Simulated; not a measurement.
# Gaps and forces of glassy CaAl2SiO6 (160 atoms) up the ladder of functionals, part 2 of 3

Wanted: a ladder of functionals for glassy CaAl2SiO6 (160 atoms) at one geometry.

Kohn-Sham DFT, PBE, PAW (set soft_2), plane waves.

The cell: 32 Al, 16 Ca, 96 O and 16 Si. The quench rate of 20 K/ps is many orders above laboratory rates. The network of bonds at the start is that of the classical potential that made the cell. Only the Γ point is sampled, in a cell whose shortest periodic width is 13 Å.

So far. Step 3 (Functional HSE06): Forces differ from the reference by 143 meV/Å r.m.s., 12 % of their size; the pressure by -4.6 GPa and the gap by +1.5 eV. It took 93 s and 17 cycles; the reference's time can't be set against it, since the two runs asked for unlike analyses.

### Step 4. Functional r2SCAN (500 eV)

The meta-GGA r2SCAN uses the kinetic energy density as well as the density and its gradient. Besides, the cutoff goes from 420 to 500 eV.

This step: Kohn-Sham DFT, r2SCAN, PAW (set soft_2), plane waves.

Input file input.yaml:

```yaml
crystal:
  lattice:
    - [12.5986, 0.0, 0.0]
    - [0.0, 12.5986, 0.0]
    - [0.0, 0.0, 12.5986]
  atoms:
    [... the 160 atom lines of step 2 ...]
kpoints:
  mp_grid: { grid: [1, 1, 1] }
hamiltonian:
  xc: r2scan
scf:
  occupations: { method: fermi_dirac, width: 0.025 }
output:
  forces: true
  stress: true
  populations: true
  dos:
    method: { smearing: { sigma: 0.08 } }
    de: 0.1
    projected: { site_lists: { Al: [Al], Ca: [Ca], O: [O], Si: [Si] } }
  eigenvalues: true
```

Started as:

```bash
$ dft run input.yaml --threads 6 --pin off --max-ram 102400MiB --backend cuda --events-out ev --progress --plain --runs-dir out
```

Output:

```text
[...]
GPU FFT provider: cuFFT
GPU libraries: cuBLAS 13.8.2, cuFFT 12.4.0, cuSOLVER 12.3.4
Crystal: 160 atoms, lattice volume = 1999.709 Å³
Basis set: ecut = 500 eV, 50685 PW (Γ), exchange–correlation on 384×384×384 points (64 copies of the dense FFT grid, shifted against one another)
Bands: 608, of which v1, the nominal top of the filled ones, is band 448 counted from 1 (447 counted from 0)
Symmetry: 1 space group operations
[...]
k-points: 1
[...]
GPU buffer pool allocated for 884736 grid points (all kernels)
GPU transforms: local potential: pruned to the plane-wave sphere, on 90×90×90; band sums: pruned to the plane-wave sphere, on 96×96×96
[...]
SCF iter   1: F=—  HF=-111486.330765 eV  |F-HF|=—  |Δ(HF+E_count)|=         —  Δρ=8.23e-3  dr2=1.55e0  dr2_τ=1.06e1  ethr=1.77e-3  ⟨swp⟩=7.0  Hψ=2940  notcnv=0  defer=116
[...]
SCF iter   9: F=—  HF=-111491.341094 eV  |F-HF|=—  |Δ(HF+E_count)|=   1.56e-7  Δρ=3.25e-6  dr2=2.08e-7  dr2_τ=2.54e-8  ethr=1.86e-10  ⟨swp⟩=2.0  Hψ=807  notcnv=0  defer=155
SCF iter  10: F=-111491.341094 eV  HF=-111491.341094 eV  |F-HF|=5.82e-11  |Δ(HF+E_count)|=   3.91e-8  Δρ=1.57e-6  dr2=4.60e-8  dr2_τ=6.18e-9  ethr=1.12e-11  ⟨swp⟩=17.0  Hψ=4005  notcnv=0
SCF 1 converged in 10 iterations: F = -111491.341094 eV  dr2 = 4.60e-8
[...]
SCF converged after 10 iterations
Free energy (F): -111491.341094 eV
[...]
Internal energy: -111491.341094 eV  (E = F + TS)
E sigma→0 (E₀):  -111491.341094 eV
Fermi energy:    6.888990 eV
[...]
Σ components = -111491.341094   (vs F -111491.341094, Δ=0.00e0)
--- Forces (eV/Å), atoms counted from 1 ---
  atom   1  Al    -1.39844629    -0.26766099    -0.69617031
  atom   2  Al     0.20874581    -1.41327074     1.73673179
  atom   3  Al    -0.20659132    -0.48197421     1.62315956
  atom   4  Al    -2.84589763     0.19292356     0.98889921
[...]
atom 160  Si     0.46174324     1.48463609     0.95637192
  max |Σ_I F_I| component: 4.49e-5 eV/Å
--- Stress (GPa, compression-positive) ---
        3.303261       1.537381       1.961782
        1.537365       1.946662      -1.301002
        1.961793      -1.301004      -2.369877
  P = ⅓ Tr σ = 0.9600 GPa (9.600 kbar)
--- Band table (eV) ---
[...]
--- Löwdin populations: 160 sites ---
  site symbol       q [e]
     0     Al      1.6569
     1     Al      1.6385
     2     Al      1.6858
[...]
159     Si      2.2113
  spilling = 0.011830 (of n_electrons = 896.000000)
```

Wall time 6 s (1 × NVIDIA H100 80GB HBM3 with 6 threads of AMD EPYC 7R13 (Zen 3), shared host); peak memory 1.6 GiB.

That memory is the host's; the program planned up to 6.9 GiB on the GPU.

Forces differ from the reference by 116 meV/Å r.m.s., 9.4 % of their size; the pressure by -4.6 GPa and the gap by +0.50 eV.

### Step 5. Functional LDA

LDA has no gradient correction and tends to overbind.

This step: Kohn-Sham DFT, LDA, PAW (set soft_2), plane waves.

Edit input.yaml of step 4 so:

```diff
@@ -10,3 +10,3 @@
 hamiltonian:
-  xc: r2scan
+  xc: lda
 scf:
```

Output:

```text
[...]
GPU FFT provider: cuFFT
GPU libraries: cuBLAS 13.8.2, cuFFT 12.4.0, cuSOLVER 12.3.4
Crystal: 160 atoms, lattice volume = 1999.709 Å³
Basis set: ecut = 420 eV, 39127 PW (Γ)
Bands: 608, of which v1, the nominal top of the filled ones, is band 448 counted from 1 (447 counted from 0)
Symmetry: 1 space group operations
[...]
k-points: 1
[...]
GPU buffer pool allocated for 729000 grid points (all kernels)
[...]
SCF iter   1: F=—  HF=-108042.857353 eV  |F-HF|=—  |Δ(HF+E_count)|=         —  Δρ=1.42e-2  dr2=3.84e0  ethr=1.77e-3  ⟨swp⟩=7.0  Hψ=2893  notcnv=0  defer=113
[...]
SCF iter   9: F=—  HF=-108041.731716 eV  |F-HF|=—  |Δ(HF+E_count)|=   1.13e-7  Δρ=5.58e-6  dr2=6.23e-7  ethr=4.52e-10  ⟨swp⟩=2.0  Hψ=849  notcnv=0  defer=151
SCF iter  10: F=-108041.731716 eV  HF=-108041.731716 eV  |F-HF|=3.64e-10  |Δ(HF+E_count)|=   5.31e-8  Δρ=1.88e-6  dr2=8.60e-8  ethr=1.12e-11  ⟨swp⟩=17.0  Hψ=3759  notcnv=0
SCF 1 converged in 10 iterations: F = -108041.731716 eV  dr2 = 8.60e-8
[...]
SCF converged after 10 iterations
Free energy (F): -108041.731716 eV
[...]
Internal energy: -108041.731716 eV  (E = F + TS)
E sigma→0 (E₀):  -108041.731716 eV
Fermi energy:    6.516255 eV
[...]
Σ components = -108041.731716   (vs F -108041.731716, Δ=0.00e0)
--- Forces (eV/Å), atoms counted from 1 ---
  atom   1  Al    -1.36490237    -0.25240098    -0.67075455
  atom   2  Al     0.22160264    -1.30786029     1.64800031
  atom   3  Al    -0.18699949    -0.43609569     1.53537000
  atom   4  Al    -2.71391445     0.20695598     0.91285326
[...]
atom 160  Si     0.45770656     1.47794121     0.91150735
  max |Σ_I F_I| component: 1.84e-4 eV/Å
--- Stress (GPa, compression-positive) ---
       -0.271377       1.401794       1.860574
        1.401794      -1.608500      -1.228946
        1.860574      -1.228946      -5.595382
  P = ⅓ Tr σ = -2.4918 GPa (-24.918 kbar)
--- Band table (eV) ---
[...]
--- Löwdin populations: 160 sites ---
  site symbol       q [e]
     0     Al      1.7531
     1     Al      1.7379
     2     Al      1.7872
[...]
159     Si      2.3185
  spilling = 0.012385 (of n_electrons = 896.000000)
```

It took 3.8 s on 1 × NVIDIA H100 80GB HBM3 with 6 threads; peak memory 1.3 GiB.

That memory is the host's; the program planned up to 5.8 GiB on the GPU.

Forces differ from the reference by 127 meV/Å r.m.s., 10 % of their size; the pressure by -8.0 GPa and the gap by -0.17 eV.

### Step 6. Functional PBE0

PBE0 mixes in a quarter of exact exchange at all ranges.

This step: Kohn-Sham DFT, PBE0, PAW (set soft_2), plane waves.

Edit input.yaml of step 5 so:

```diff
@@ -10,3 +10,3 @@
 hamiltonian:
-  xc: lda
+  xc: pbe0
 scf:
```

Output:

```text
[...]
GPU FFT provider: cuFFT
GPU libraries: cuBLAS 13.8.2, cuFFT 12.4.0, cuSOLVER 12.3.4
Crystal: 160 atoms, lattice volume = 1999.709 Å³
Basis set: ecut = 420 eV, 39127 PW (Γ), exchange–correlation on 180×180×180 points (8 copies of the dense FFT grid, shifted against one another)
Bands: 608, of which v1, the nominal top of the filled ones, is band 448 counted from 1 (447 counted from 0)
Symmetry: 1 space group operations
[...]
k-points: 1
[...]
GPU buffer pool allocated for 729000 grid points (all kernels)
[...]
SCF iter   1: F=—  HF=-111127.563984 eV  |F-HF|=—  |Δ(HF+E_count)|=         —  Δρ=2.15e-3  dr2=1.24e-1  ethr=1.77e-3  ⟨swp⟩=15.0  Hψ=4757  notcnv=0  reapply=1
[...]
SCF iter   4: F=—  HF=-111127.602693 eV  |F-HF|=—  |Δ(HF+E_count)|=   5.26e-3  Δρ=3.17e-4  dr2=1.47e-3  ethr=4.85e-7  ⟨swp⟩=6.0  Hψ=1446  notcnv=0  defer=12
SCF iter   5: F=-111127.603253 eV  HF=-111127.603198 eV  |F-HF|=5.50e-5  |Δ(HF+E_count)|=   5.05e-4  Δρ=9.68e-5  dr2=1.16e-4  ethr=1.64e-7  ⟨swp⟩=6.0  Hψ=1273  notcnv=0  defer=9
SCF 1 stopped early in 5 iterations: F = -111127.603253 eV  dr2 = 1.16e-4
[...]
GPU FFT provider: cuFFT
GPU libraries: cuBLAS 13.8.2, cuFFT 12.4.0, cuSOLVER 12.3.4
[...]
GPU buffer pool allocated for 729000 grid points (all kernels)
[...]
Exchange kernel: α = 0.2500, full range, Wigner–Seitz truncation, v(0) = 5439.8566 eV·Å³, q-mesh 1×1×1, nearest image of the exchange supercell L = 12.60 Å, pair-density grid 64×64×64, without the augmentation charges, whose exchange is taken in its separable form (sized by the pseudopotential files, [...]
Frozen-core exchange: fock
SCF iter   1: F=—  HF=-111173.288546 eV  |F-HF|=—  |Δ(HF+E_count)|=         —  Δρ=6.80e-3  dr2=1.06e0  ethr=1.29e-7  ⟨swp⟩=15.0  Hψ=4813  notcnv=0  reapply=1
[...]
SCF iter   6: F=—  HF=-111173.310475 eV  |F-HF|=—  |Δ(HF+E_count)|=   1.33e-3  Δρ=1.77e-4  dr2=5.94e-4  ethr=1.29e-7  ⟨swp⟩=4.0  Hψ=1603  notcnv=0
SCF iter   7: F=-111173.310298 eV  HF=-111173.310304 eV  |F-HF|=5.89e-6  |Δ(HF+E_count)|=   1.71e-4  Δρ=3.38e-5  dr2=2.89e-5  ethr=6.46e-8  ⟨swp⟩=4.0  Hψ=1198  notcnv=0
SCF 2 stopped early in 7 iterations: F = -111173.310298 eV  dr2 = 2.89e-5
[...]
hybrid outer 1: dexx = +4.504e-1 eV, tail = 4.05e-4 eV
GPU FFT provider: cuFFT
GPU libraries: cuBLAS 13.8.2, cuFFT 12.4.0, cuSOLVER 12.3.4
GPU buffer pool allocated for 729000 grid points (all kernels)
[...]
Frozen-core exchange: fock
SCF iter   1: F=—  HF=-111173.306708 eV  |F-HF|=—  |Δ(HF+E_count)|=         —  Δρ=3.86e-5  dr2=2.20e-5  ethr=2.26e-7  ⟨swp⟩=17.0  Hψ=2609  notcnv=0  reapply=1
[...]
SCF iter   5: F=—  HF=-111173.306712 eV  |F-HF|=—  |Δ(HF+E_count)|=   1.25e-7  Δρ=1.35e-6  dr2=2.34e-8  ethr=6.03e-12 (applied; sched 3.86e-12)  ⟨swp⟩=6.0  Hψ=1660  notcnv=0  defer=41
SCF iter   6: F=-111173.306712 eV  HF=-111173.306712 eV  |F-HF|=1.25e-9  |Δ(HF+E_count)|=   3.84e-9  Δρ=3.30e-7  dr2=1.95e-9  ethr=6.00e-12 (applied; sched 2.49e-12)  ⟨swp⟩=6.0  Hψ=1258  notcnv=0  defer=27
SCF 3 converged in 6 iterations: F = -111173.306712 eV  dr2 = 1.95e-9
[...]
Free energy (F): -111173.306712 eV
Frozen-core exchange: fock
[...]
Internal energy: -111173.306712 eV  (E = F + TS)
E sigma→0 (E₀):  -111173.306712 eV
Fermi energy:    6.596679 eV
[...]
Σ components = -111173.306712   (vs F -111173.306712, Δ=-1.46e-11)
--- Forces (eV/Å), atoms counted from 1 ---
  atom   1  Al    -1.52398331    -0.30369083    -0.73927496
  atom   2  Al     0.23560090    -1.41307366     1.68797088
  atom   3  Al    -0.11516316    -0.49094133     1.63503254
  atom   4  Al    -2.86117802     0.17802963     1.01930847
[...]
atom 160  Si     0.45867271     1.41745069     1.00569946
  max |Σ_I F_I| component: 1.59e-4 eV/Å
--- Stress (GPa, compression-positive) ---
        3.223324       1.485487       1.960053
        1.485483       1.812446      -1.329337
        1.960044      -1.329326      -2.446649
  P = ⅓ Tr σ = 0.8630 GPa (8.630 kbar)
--- Band table (eV) ---
[...]
--- Löwdin populations: 160 sites ---
  site symbol       q [e]
     0     Al      1.6546
     1     Al      1.6360
     2     Al      1.6842
[...]
159     Si      2.2167
  spilling = 0.011622 (of n_electrons = 896.000000)
```

The job ended after 98 s (1 × NVIDIA H100 80GB HBM3 with 6 threads; peak memory 6.9 GiB).

That memory is the host's; the program planned up to 7 GiB on the GPU.

Forces differ from the reference by 145 meV/Å r.m.s., 12 % of their size; the pressure by -4.7 GPa and the gap by +2.3 eV. It took 98 s and 18 cycles; the reference's time can't be set against it, since the two runs asked for unlike analyses.

### Step 7. Functional PBEsol

PBEsol restores the gradient expansion of exchange for slowly varying densities and usually gives shorter bonds in solids than PBE.

This step: Kohn-Sham DFT, PBEsol, PAW (set soft_2), plane waves.

Edit input.yaml of step 6 so:

```diff
@@ -10,3 +10,3 @@
 hamiltonian:
-  xc: pbe0
+  xc: pbesol
 scf:
```

Output:

```text
[...]
GPU FFT provider: cuFFT
GPU libraries: cuBLAS 13.8.2, cuFFT 12.4.0, cuSOLVER 12.3.4
Crystal: 160 atoms, lattice volume = 1999.709 Å³
Basis set: ecut = 420 eV, 39127 PW (Γ), exchange–correlation on 180×180×180 points (8 copies of the dense FFT grid, shifted against one another)
Bands: 608, of which v1, the nominal top of the filled ones, is band 448 counted from 1 (447 counted from 0)
Symmetry: 1 space group operations
[...]
k-points: 1
[...]
GPU buffer pool allocated for 729000 grid points (all kernels)
[...]
SCF iter   1: F=—  HF=-109483.801326 eV  |F-HF|=—  |Δ(HF+E_count)|=         —  Δρ=1.23e-2  dr2=2.50e0  ethr=1.77e-3  ⟨swp⟩=7.0  Hψ=2894  notcnv=0  defer=113
[...]
SCF iter   9: F=—  HF=-109483.092534 eV  |F-HF|=—  |Δ(HF+E_count)|=   7.06e-7  Δρ=4.43e-6  dr2=3.89e-7  ethr=3.49e-10  ⟨swp⟩=2.0  Hψ=849  notcnv=0  defer=151
SCF iter  10: F=-109483.092534 eV  HF=-109483.092534 eV  |F-HF|=4.98e-8  |Δ(HF+E_count)|=   3.30e-7  Δρ=1.72e-6  dr2=7.29e-8  ethr=1.12e-11  ⟨swp⟩=17.0  Hψ=3740  notcnv=0
SCF 1 converged in 10 iterations: F = -109483.092534 eV  dr2 = 7.29e-8
[...]
SCF converged after 10 iterations
Free energy (F): -109483.092534 eV
[...]
Internal energy: -109483.092534 eV  (E = F + TS)
E sigma→0 (E₀):  -109483.092534 eV
Fermi energy:    6.814869 eV
[...]
Σ components = -109483.092534   (vs F -109483.092534, Δ=0.00e0)
--- Forces (eV/Å), atoms counted from 1 ---
  atom   1  Al    -1.41353400    -0.27175252    -0.66970688
  atom   2  Al     0.21692638    -1.37670302     1.74970592
  atom   3  Al    -0.27113165    -0.47232108     1.56833394
  atom   4  Al    -2.77627749     0.22270562     0.90614541
[...]
atom 160  Si     0.47802776     1.51108626     0.94805687
  max |Σ_I F_I| component: 2.08e-4 eV/Å
--- Stress (GPa, compression-positive) ---
        4.338987       1.476961       1.862452
        1.476959       3.028285      -1.220396
        1.862446      -1.220390      -1.056248
  P = ⅓ Tr σ = 2.1037 GPa (21.037 kbar)
--- Band table (eV) ---
[...]
--- Löwdin populations: 160 sites ---
  site symbol       q [e]
     0     Al      1.7355
     1     Al      1.7183
     2     Al      1.7669
[...]
159     Si      2.3034
  spilling = 0.012260 (of n_electrons = 896.000000)
```

Run time: 6.1 s. Hardware: 1 × NVIDIA H100 80GB HBM3 with 6 threads; peak memory 1.3 GiB; 8.6 s of CPU time.

That memory is the host's; the program planned up to 5.8 GiB on the GPU.

Forces differ from the reference by 39 meV/Å r.m.s., 3.2 % of their size; the pressure by -3.4 GPa and the gap by -0.091 eV.

### Step 8. Functional B3LYP

B3LYP mixes in a fifth of exact exchange at all ranges, with LYP correlation.

This step: Kohn-Sham DFT, B3LYP, PAW (set soft_2), plane waves.

Edit input.yaml of step 7 so:

```diff
@@ -10,3 +10,3 @@
 hamiltonian:
-  xc: pbesol
+  xc: b3lyp
 scf:
```

Output:

```text
[...]
GPU FFT provider: cuFFT
GPU libraries: cuBLAS 13.8.2, cuFFT 12.4.0, cuSOLVER 12.3.4
Crystal: 160 atoms, lattice volume = 1999.709 Å³
Basis set: ecut = 420 eV, 39127 PW (Γ), exchange–correlation on 180×180×180 points (8 copies of the dense FFT grid, shifted against one another)
Bands: 608, of which v1, the nominal top of the filled ones, is band 448 counted from 1 (447 counted from 0)
Symmetry: 1 space group operations
[...]
k-points: 1
[...]
GPU buffer pool allocated for 729000 grid points (all kernels)
[...]
SCF iter   1: F=—  HF=-111564.168406 eV  |F-HF|=—  |Δ(HF+E_count)|=         —  Δρ=1.53e-2  dr2=3.10e0  ethr=1.77e-3  ⟨swp⟩=15.0  Hψ=4745  notcnv=0  reapply=1
[...]
SCF iter   4: F=—  HF=-111563.319666 eV  |F-HF|=—  |Δ(HF+E_count)|=   1.54e-3  Δρ=7.57e-4  dr2=5.61e-3  ethr=2.20e-6  ⟨swp⟩=6.0  Hψ=1312  notcnv=0  defer=9
SCF iter   5: F=-111563.321031 eV  HF=-111563.321166 eV  |F-HF|=1.36e-4  |Δ(HF+E_count)|=   1.50e-3  Δρ=2.15e-4  dr2=6.26e-4  ethr=6.26e-7  ⟨swp⟩=6.0  Hψ=1328  notcnv=0  defer=6
SCF 1 stopped early in 5 iterations: F = -111563.321031 eV  dr2 = 6.26e-4
[...]
GPU FFT provider: cuFFT
GPU libraries: cuBLAS 13.8.2, cuFFT 12.4.0, cuSOLVER 12.3.4
[...]
GPU buffer pool allocated for 729000 grid points (all kernels)
[...]
Frozen-core exchange: fock
SCF iter   1: F=—  HF=-111639.266063 eV  |F-HF|=—  |Δ(HF+E_count)|=         —  Δρ=5.77e-3  dr2=8.17e-1  ethr=6.99e-7  ⟨swp⟩=13.0  Hψ=4140  notcnv=0  reapply=1
[...]
SCF iter   6: F=—  HF=-111639.180910 eV  |F-HF|=—  |Δ(HF+E_count)|=   2.36e-3  Δρ=1.36e-4  dr2=3.16e-4  ethr=1.43e-8  ⟨swp⟩=6.0  Hψ=2036  notcnv=0
SCF iter   7: F=-111639.180813 eV  HF=-111639.180819 eV  |F-HF|=6.87e-6  |Δ(HF+E_count)|=   9.08e-5  Δρ=2.23e-5  dr2=1.29e-5  ethr=1.43e-8  ⟨swp⟩=4.0  Hψ=1458  notcnv=0
SCF 2 stopped early in 7 iterations: F = -111639.180813 eV  dr2 = 1.29e-5
[...]
hybrid outer 1: dexx = +2.313e-1 eV, tail = 1.69e-4 eV
GPU FFT provider: cuFFT
GPU libraries: cuBLAS 13.8.2, cuFFT 12.4.0, cuSOLVER 12.3.4
GPU buffer pool allocated for 729000 grid points (all kernels)
[...]
Frozen-core exchange: fock
SCF iter   1: F=—  HF=-111639.179086 eV  |F-HF|=—  |Δ(HF+E_count)|=         —  Δρ=2.71e-5  dr2=9.51e-6  ethr=9.42e-8  ⟨swp⟩=19.0  Hψ=2622  notcnv=0  reapply=1
[...]
SCF iter   5: F=-111639.179086 eV  HF=-111639.179086 eV  |F-HF|=6.11e-10  |Δ(HF+E_count)|=   6.87e-9  Δρ=6.74e-7  dr2=8.00e-9  ethr=5.35e-12 (applied; sched 3.53e-12)  ⟨swp⟩=6.0  Hψ=1248  notcnv=0  defer=14
SCF 3 converged in 5 iterations: F = -111639.179086 eV  dr2 = 8.00e-9
[...]
Free energy (F): -111639.179086 eV
Frozen-core exchange: fock
[...]
Internal energy: -111639.179086 eV  (E = F + TS)
E sigma→0 (E₀):  -111639.179086 eV
Fermi energy:    6.805236 eV
[...]
Σ components = -111639.179086   (vs F -111639.179086, Δ=1.46e-11)
--- Forces (eV/Å), atoms counted from 1 ---
  atom   1  Al    -1.37084928    -0.29924187    -0.71819069
  atom   2  Al     0.20902623    -1.42316414     1.65261782
  atom   3  Al    -0.13975482    -0.49024873     1.61747746
  atom   4  Al    -2.82680366     0.18178328     1.02396689
[...]
atom 160  Si     0.43463349     1.38369039     0.98636548
  max |Σ_I F_I| component: 2.94e-4 eV/Å
--- Stress (GPa, compression-positive) ---
        5.295030       1.458177       1.988325
        1.458180       3.921695      -1.311257
        1.988336      -1.311270      -0.369527
  P = ⅓ Tr σ = 2.9491 GPa (29.491 kbar)
--- Band table (eV) ---
[...]
--- Löwdin populations: 160 sites ---
  site symbol       q [e]
     0     Al      1.6487
     1     Al      1.6315
     2     Al      1.6796
[...]
159     Si      2.2071
  spilling = 0.011471 (of n_electrons = 896.000000)
```

The job ended after 1.7 min (1 × NVIDIA H100 80GB HBM3 with 6 threads; peak memory 6.9 GiB).

That memory is the host's; the program planned up to 7 GiB on the GPU.

Forces differ from the reference by 146 meV/Å r.m.s., 12 % of their size; the pressure by -2.6 GPa and the gap by +1.9 eV. It took 1.7 min and 17 cycles; the reference's time can't be set against it, since the two runs asked for unlike analyses.

(Continued in part 3 of 3.)

[Logs are printed without paths, hosts, clocks, repeated set-up lines and the standing remarks that a program may print on its own settings, such as how far it seeks lower states.]

[Hosts, paths, dates, database ids (printed as entryN), source tags and the programs' standing remarks are cut or masked in the printed files.]
